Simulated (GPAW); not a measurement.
# TlCl (honeycomb monolayer): G0W0 on several meshes in GPAW

Wanted: mesh dependence and cost of G0W0 for TlCl (honeycomb monolayer).

Program: GPAW 26.7.0. Level of theory: LDA and many-body steps on it, plane waves. Results are calculated unless marked as measured.

### Step 1. The starting structure

The cell holds 2 atoms: 1 Tl and 1 Cl. Cell: a = 3.901 Å, b = 3.901 Å, c = 11.400 Å, α = 90.0°, β = 90.0°, γ = 120.0°. Vacuum lies along c.

Coordinates:

```xyz
2
Lattice="3.9009 0.0000 0.0000 -1.9505 3.3783 0.0000 0.0000 0.0000 11.4000" Properties=species:S:1:pos:R:3
Tl    0.0000    2.2522    4.8829
Cl    1.9505    1.1261    6.5185
```

The structure was relaxed with LDA. The runs that relaxed it are not among those shown. Spin-orbit coupling is left out unless a step names it.

### Step 2. Empty states on the mesh, 6×6×1 mesh, 254 bands

This step: GPAW 26.7.0; DFT, LDA, plane waves, PAW.

The sums over transitions need many empty states on a uniform mesh; this step solves for them.

Contents of run.py:

```python
import json
import numpy as np
from gpaw.mpi import world
from gpaw import GPAW

calc = GPAW('gs.gpw').fixed_density(kpts={'size': (6, 6, 1), 'gamma': True},
    parallel={'domain': 1, 'band': 1},
    txt='nscf.txt')
calc.diagonalize_full_hamiltonian(nbands=254)
calc.write('full.gpw', mode='all')
res = {}
kpts = calc.get_ibz_k_points()
res['kpts'] = kpts
res['eigenvalues'] = [calc.get_eigenvalues(kpt=k) for k in range(len(kpts))]
res['n_electrons'] = calc.get_number_of_electrons()

if world.rank == 0:
    with open('result.json', 'w') as f:
        json.dump(res, f, default=lambda x: x.tolist())
```

Run with:

```
> mpirun -n 4 gpaw python run.py
```

Numbers of over 12 decimals in the logs are rounded to 6 here.

Log:

```text
Diagonalizing LCAO Hamiltonian
Converting LCAO to pw mode
convergence criteria:
- Maximum integral of absolute [eigenst]ate change: 4e-08 eV^2 / valence electron
maximum number of iterations: 100

SCF iterations
|iter     |     time |      energy | eigst |  dens |
|iter:   1|  |             | +1.27 |       |
|iter:   2|  |             | +0.21 |       |
|iter:   3|  |             | -0.86 |       |
[...]
|iter:   8|  |             | -5.77 |       |
|iter:   9|  |             | -6.77 |       |
|iter:  10|  |             | -7.48c|       |
SCF steps: 10
  __  _  _
 | _ |_)|_||  |
 |__||  | ||/\| - 26.7.0

Input parameters:
  mode=PW(ecut=450.000000),
  convergence={'density': 1e-06, 'bands': -3},
  gpts=array([20, 20, 56]),
  kpts=MonkhorstPack(size=(6, 6, 1), gamma=True),
  maxiter=100,
  nbands=17,
  occupations=Occupations(name='fermi-dirac', width=0.001, fixmagmom=False),
  parallel={'domain': 1, 'band': 1},
  xc=XC(name='LDA')
Matrix size: 3267x3267
# Writing to full.gpw (mode='all')
  [... matrices ...]

timing:  # [seconds]
  Total: 45.259  # ━━━━━━━━━━━━━━━━━━━━━━━━━━━━━━━━━━━━━━━━━━━━━━━━━━━━━━━━━━
```

Elapsed: 49 s, on 4 MPI ranks of Intel Xeon Platinum 8488C (Sapphire Rapids), shared host; peak memory 4 GiB; 3.3 min of CPU time.

Numbers from this step:

```
gap                                                           : 3.220 eV
k of the valence top                                          : 0.3333, 0.3333, 0
k of the conduction bottom                                    : 0.5, 0.5, 0
least direct gap                                              : 3.458 eV
k points computed                                             : 7
lowest point of the top converged band, above the valence top : 79.7509 eV
```

On this mesh the gap is 3.220 eV.

### Step 3. 6×6×1

G0W0 replaces the xc potential by the self-energy, built once from these orbitals. Only a window of levels is corrected, while the sums run over the empty bands that the input names.

This step: G0W0 on LDA, plane waves, PAW.

Contents of run.py:

```python
import json
import numpy as np
from gpaw.mpi import world
from gpaw.response.g0w0 import G0W0

gw = G0W0('full.gpw',
    filename='gw',
    kpts=[0, 4, 6],
    bands=(8, 12),
    ecut=24,
    nbands=40,
    truncation='2D',
    integrate_gamma='sphere',
    q0_correction=True,
    frequencies={'type': 'nonlinear', 'domega0': 0.15, 'omega2': 15.0},
    eta=0.1,
    nblocksmax=True)
gw.calculate()
res = {mode: {k: v for k, v in r.items() if k != 'sigma_eskwn'}
       for mode, r in gw.all_results.items()}

if world.rank == 0:
    with open('result.json', 'w') as f:
        json.dump(res, f, default=lambda x: x.tolist())
```

Run with:

```
> mpirun -n 4 gpaw python run.py
```

Log:

```text
Using integrator: PointIntegrator
NonLinearFrequencyDescriptor(from 0.000 to 36.995 eV, 123 points)
Nonperiodic BCs:  [False False  True]
Using integrator: PointIntegrator
NonLinearFrequencyDescriptor(from 0.000 to 36.995 eV, 123 points)
Nonperiodic BCs:  [False False  True]
Applying analytical 2D correction to W:
    Evaluating Gamma point contribution to W on a 19x19x1 grid
  ___  _ _ _
 |   || | | |
 | | || | | |
 |__ ||_____|
 |___|

BZ k-points: Symmetries present (total): 6

  [... matrices ...]
36 k-points: 6 x 6 x 1 Monkhorst-Pack grid + [1/12,1/12,0.000000]
7 k-points in the irreducible part of the Brillouin zone
       k-points in crystal coordinates                weights
   0:     0.00000000    0.00000000    0.00000000          1/36
   1:     0.16666667    0.00000000    0.00000000          6/36
   2:     0.33333333   -0.16666667    0.00000000          6/36
   3:     0.33333333    0.00000000    0.00000000          6/36
   4:     0.33333333    0.33333333    0.00000000          2/36
   5:     0.50000000    0.33333333    0.00000000         12/36
   6:     0.50000000    0.50000000    0.00000000          3/36

Distributing spins, k-points and bands (1 x 3 x 4) over 1 process
Number of blocks: 4

Quasi particle states:
k-points (IBZ indices): [0, 4, 6]
Band range: (8, 12)
  [... matrices ...]
Computational parameters:
Plane wave cut-off: 24 eV
Number of bands: 40
Coulomb cutoff: 2D
Broadening: 0.1 eV

fxc modes: GW
Kernel: RPA
Using full-frequency real axis integration
Summing all q:

Calculating screened Coulomb potential
2D Coulomb truncation
NonLinearFrequencyDescriptor(from 0.000 to 36.995 eV, 123 points)
Removing empty qpoint cache files...

Calculating chi0 body with:
    Ground state adapter containing:
    Number of spins: 1
    Number of kpoints: 36
    Number of irreducible kpoints: 7
    Number of completely occupied states: 10
    Number of partially occupied states: 10
    Occupied states memory: 3.41796875 M / cpu

    Linear response parametrization:
    q_c: [1.3877787807814457e-17, 1.3877787807814457e-17, 0.0]
    Number of frequency points: 123
    Planewave cutoff: 24.0
    Number of bands: 40
    Number of planewaves: 51
    Broadening (eta): 0.1
    comm.size: 4
    kncomm.size: 1
    blockcomm.size: 4

    Memory estimate of potentially large arrays:
        chi0_wGG: 1.220409 M / cpu
Integrating chi0 body.

Symmetries of q_c:
    Direct symmetries (Uq -> q): 6
    Indirect symmetries (TUq -> q): 6
In total 12 allowed symmetries.

  [... matrices ...]
7 groups of equivalent kpoints. 80.555556% reduction.

Integral kind: spectral function
Integrating chi0 head and wings.

Symmetries of q_c:
    Direct symmetries (Uq -> q): 6
    Indirect symmetries (TUq -> q): 6
In total 12 allowed symmetries.

  [... matrices ...]
7 groups of equivalent kpoints. 80.555556% reduction.

Integral kind: spectral function wings

Calculating chi0 body with:
    Ground state adapter containing:
    Number of spins: 1
    Number of kpoints: 36
    Number of irreducible kpoints: 7
    Number of completely occupied states: 10
    Number of partially occupied states: 10
[... the further q-points ...]

Results:
f:      Occupation numbers
eps:     KS-eigenvalues [eV]
vxc:     KS vxc [eV]
exx:     Exact exchange [eV]
sigma:   Self-energies [eV]
dsigma:  Self-energy derivatives
Z:       Renormalization factors
qp:      QP-energies [eV]

k-point 0 (0): (0.000, 0.000, 0.000)                GW
band       f     eps     vxc     exx   sigma  dsigma       Z      qp
                                                                   GW
   8   1.000  -4.049 -17.390 -21.296   2.914  -0.342   0.745  -4.788
   9   1.000  -3.730 -15.081 -18.292   2.193  -0.304   0.767  -4.510
  10   0.000   0.296  -9.262  -5.498  -1.858  -0.192   0.839   1.895
  11   0.000   3.073  -2.925  -1.269  -1.213  -0.131   0.885   3.465

k-point 1 (4): (0.333, 0.333, 0.000)                GW
band       f     eps     vxc     exx   sigma  dsigma       Z      qp
                                                                   GW
   8   1.000  -4.917 -16.033 -20.132   2.948  -0.373   0.728  -5.756
   9   1.000  -3.354 -15.695 -18.031   1.698  -0.267   0.789  -3.858
[...]
k-point 2 (6): (0.500, 0.500, 0.000)                GW
band       f     eps     vxc     exx   sigma  dsigma       Z      qp
                                                                   GW
[...]
9   1.000  -3.592 -15.370 -17.896   1.788  -0.293   0.774  -4.162
  10   0.000  -0.134 -11.175  -7.551  -1.622  -0.229   0.813   1.495
  11   0.000   2.383 -10.629  -6.296  -1.960  -0.248   0.801   4.284
```

The job ended after 15 s (4 MPI ranks; peak memory 1.4 GiB).

This step gave:

```yaml
g0w0_gap_on_the_points_computed: 5.353 eV
least_direct_g0w0_gap_on_the_computed_points: 5.658 eV
z_at_the_valence_top: 0.7894
z_at_the_conduction_bottom: 0.8134
starting_gap_on_the_mesh: 3.220 eV
k_of_the_valence_top: 0.3333, 0.3333, 0
k_of_the_conduction_bottom: 0.5, 0.5, 0
```

The gap on the mesh goes from 3.22 eV to 5.35 eV, a correction of +2.13 eV.

### Step 4. Empty states on the mesh, 9×9×1 mesh, 50 bands

This step: DFT, LDA, plane waves, PAW.

Contents of run.py:

```python
import json
import numpy as np
from gpaw.mpi import world
from gpaw import GPAW

calc = GPAW('gs.gpw').fixed_density(kpts={'size': (9, 9, 1), 'gamma': True},
    nbands=58,
    convergence={'bands': 50},
    txt='nscf.txt')
calc.write('full.gpw', mode='all')
res = {}
kpts = calc.get_ibz_k_points()
res['kpts'] = kpts
res['eigenvalues'] = [calc.get_eigenvalues(kpt=k) for k in range(len(kpts))]
res['n_electrons'] = calc.get_number_of_electrons()

if world.rank == 0:
    with open('result.json', 'w') as f:
        json.dump(res, f, default=lambda x: x.tolist())
```

Run with:

```
> mpirun -n 4 gpaw python run.py
```

Log:

```text
Diagonalizing LCAO Hamiltonian
Converting LCAO to pw mode
convergence criteria:
- Maximum integral of absolute [eigenst]ate change: 4e-08 eV^2 / valence electron
maximum number of iterations: 100

SCF iterations
|iter     |     time |      energy | eigst |  dens |
|iter:   1|  |             | +3.71 |       |
|iter:   2|  |             | +2.31 |       |
|iter:   3|  |             | +1.33 |       |
[...]
|iter:  11|  |             | -6.47 |       |
|iter:  12|  |             | -7.15 |       |
|iter:  13|  |             | -7.55c|       |
SCF steps: 13
  __  _  _
 | _ |_)|_||  |
 |__||  | ||/\| - 26.7.0

Input parameters:
  mode=PW(ecut=450.000000),
  convergence={'bands': 50},
  gpts=array([20, 20, 56]),
  kpts=MonkhorstPack(size=(9, 9, 1), gamma=True),
  maxiter=100,
  nbands=58,
  occupations=Occupations(name='fermi-dirac', width=0.001, fixmagmom=False),
  parallel={},
  xc=XC(name='LDA')
# Writing to full.gpw (mode='all')
  [... matrices ...]

timing:  # [seconds]
  Total: 0.040  # ━━━━━━━━━━━━━━━━━━━━━━━━━━━━━━━━━━━━━━━━━━━━━━━━━━━━━━━━━━━
```

The job ended after 9.3 s (4 MPI ranks; peak memory 0.82 GiB).

Numbers from this step:

```yaml
gap: 3.285 eV
k_of_the_valence_top: 0.3333, 0.3333, 0
k_of_the_conduction_bottom: 0.4444, 0, 0
least_direct_gap: 3.490 eV
k_points_computed: 12
lowest_point_of_the_top_converged_band_above_the_valence_top: 24.58 eV
```

On this mesh the gap is 3.285 eV.

### Step 5. 9×9×1

This step: G0W0 on LDA, plane waves, PAW.

Contents of run.py:

```python
import json
import numpy as np
from gpaw.mpi import world
from gpaw.response.g0w0 import G0W0

gw = G0W0('full.gpw',
    filename='gw',
    kpts=[0, 6, 9],
    bands=(8, 12),
    ecut=24,
    nbands=40,
    truncation='2D',
    integrate_gamma='sphere',
    q0_correction=True,
    frequencies={'type': 'nonlinear', 'domega0': 0.15, 'omega2': 15.0},
    eta=0.1,
    nblocksmax=True)
gw.calculate()
res = {mode: {k: v for k, v in r.items() if k != 'sigma_eskwn'}
       for mode, r in gw.all_results.items()}

if world.rank == 0:
    with open('result.json', 'w') as f:
        json.dump(res, f, default=lambda x: x.tolist())
```

Run with:

```
> mpirun -n 4 gpaw python run.py
```

Log:

```text
Using integrator: PointIntegrator
NonLinearFrequencyDescriptor(from 0.000 to 36.995 eV, 123 points)
Nonperiodic BCs:  [False False  True]
Using integrator: PointIntegrator
NonLinearFrequencyDescriptor(from 0.000 to 36.995 eV, 123 points)
Nonperiodic BCs:  [False False  True]
Applying analytical 2D correction to W:
    Evaluating Gamma point contribution to W on a 13x13x1 grid
  ___  _ _ _
 |   || | | |
 | | || | | |
 |__ ||_____|
 |___|

BZ k-points: Symmetries present (total): 6

  [... matrices ...]
81 k-points: 9 x 9 x 1 Monkhorst-Pack grid
12 k-points in the irreducible part of the Brillouin zone
       k-points in crystal coordinates                weights
   0:     0.00000000    0.00000000    0.00000000          1/81
   1:     0.11111111    0.00000000    0.00000000          6/81
   2:     0.22222222   -0.11111111    0.00000000          6/81
[...]
9:     0.44444444    0.00000000    0.00000000          6/81
          ...
  11:     0.44444444    0.44444444    0.00000000          6/81

Distributing spins, k-points and bands (1 x 3 x 4) over 1 process
Number of blocks: 4

Quasi particle states:
k-points (IBZ indices): [0, 6, 9]
Band range: (8, 12)
  [... matrices ...]
Computational parameters:
Plane wave cut-off: 24 eV
Number of bands: 40
Coulomb cutoff: 2D
Broadening: 0.1 eV

fxc modes: GW
Kernel: RPA
Using full-frequency real axis integration
Summing all q:

Calculating screened Coulomb potential
2D Coulomb truncation
NonLinearFrequencyDescriptor(from 0.000 to 36.995 eV, 123 points)
Removing empty qpoint cache files...

Calculating chi0 body with:
    Ground state adapter containing:
    Number of spins: 1
    Number of kpoints: 81
    Number of irreducible kpoints: 12
    Number of completely occupied states: 10
[...]
Memory estimate of potentially large arrays:
        chi0_wGG: 1.220409 M / cpu
Integrating chi0 body.

Symmetries of q_c:
    Direct symmetries (Uq -> q): 6
    Indirect symmetries (TUq -> q): 6
In total 12 allowed symmetries.

  [... matrices ...]
12 groups of equivalent kpoints. 85.185185% reduction.

Integral kind: spectral function
Integrating chi0 head and wings.

Symmetries of q_c:
    Direct symmetries (Uq -> q): 6
    Indirect symmetries (TUq -> q): 6
In total 12 allowed symmetries.

  [... matrices ...]
12 groups of equivalent kpoints. 85.185185% reduction.

Integral kind: spectral function wings

Calculating chi0 body with:
    Ground state adapter containing:
    Number of spins: 1
    Number of kpoints: 81
    Number of irreducible kpoints: 12
    Number of completely occupied states: 10
    Number of partially occupied states: 10
    Occupied states memory: 3.41796875 M / cpu

[... the further q-points ...]

Results:
f:      Occupation numbers
eps:     KS-eigenvalues [eV]
vxc:     KS vxc [eV]
exx:     Exact exchange [eV]
sigma:   Self-energies [eV]
dsigma:  Self-energy derivatives
Z:       Renormalization factors
qp:      QP-energies [eV]

k-point 0 (0): (0.000, 0.000, 0.000)                GW
band       f     eps     vxc     exx   sigma  dsigma       Z      qp
                                                                   GW
   8   1.000  -4.049 -17.390 -21.294   2.920  -0.337   0.748  -4.785
   9   1.000  -3.730 -15.081 -18.292   2.209  -0.311   0.763  -4.495
  10   0.000   0.296  -9.262  -5.500  -1.861  -0.197   0.835   1.885
[...]
k-point 1 (6): (0.333, 0.333, 0.000)                GW
band       f     eps     vxc     exx   sigma  dsigma       Z      qp
                                                                   GW
[...]
k-point 2 (9): (0.444, 0.000, 0.000)                GW
band       f     eps     vxc     exx   sigma  dsigma       Z      qp
                                                                   GW
[...]
10   0.000  -0.069 -11.113  -7.435  -1.661  -0.221   0.819   1.582
  11   0.000   2.357 -10.595  -6.290  -1.969  -0.238   0.808   4.244
```

It took 30 s on 4 MPI ranks; peak memory 1.7 GiB.

This step gave:

```
G0W0 gap on the points computed              : 5.427 eV
least direct G0W0 gap on the computed points : 5.707 eV
Z at the valence top                         : 0.7867
Z at the conduction bottom                   : 0.8189
starting gap on the mesh                     : 3.285 eV
k of the valence top                         : 0.3333, 0.3333, 0
k of the conduction bottom                   : 0.4444, 0, 0
```

Against G0W0 in GPAW (6×6×1 mesh, 40 bands, screening to 24 eV, full frequency, Hilbert transform), the gap moves by +0.074 eV.

### Step 6. Side by side

Times are wall times on 4 MPI ranks of Intel Xeon Platinum 8488C (Sapphire Rapids), shared host, good to a factor of about two.

```
  run   mesh  bands  screening cutoff (eV)  DFT gap (eV)  gap on the mesh (eV)  direct (eV)  time
6×6×1  6×6×1     40                     24         3.220                 5.353        5.658  15 s
9×9×1  9×9×1     40                     24         3.285                 5.427        5.707  30 s
```

### Step 7. Summary of results

```json
{
 "6×6×1": "5.353 eV",
 "9×9×1": "5.427 eV",
 "known limits": "not at the basis limit; no spin-orbit coupling"
}
```

9×9×1: +0.074 eV against 6×6×1, +0.064 eV of it in the start. Bands and cutoff are finite, so the gap is not at the basis limit. The miss can reach some tenths of an eV and take either sign; the mesh is an error of its own. These stock PAW sets were not made for GW. In the G0W0 runs levels were corrected at 3 k points alone, so a gap called «on the mesh» is the least over those, and an edge elsewhere would be missed. Mesh or cutoff lie under what a gap needs, so these runs test behaviour and cost; their gaps are not to be quoted. Where an edge is built on 6p states of lead, bismuth or thallium, scalar-relativistic gaps usually stand too wide, by a few tenths to over one eV. The many-body steps are scalar-relativistic: spin-orbit coupling is not in them.

[Paths, hosts, dates, memory and timing lines, banners, echoed tables and standing remarks are left out of the program output.]

[Logs are printed without paths, hosts, clocks, repeated set-up lines and the standing remarks that a program may print on its own settings, such as how far it seeks lower states.]

[Runs of the session that timed out or met a known fault of the program may be left out.]

[Hosts, paths, dates, database ids (printed as entryN), source tags and the programs' standing remarks are cut or masked in the printed files.]
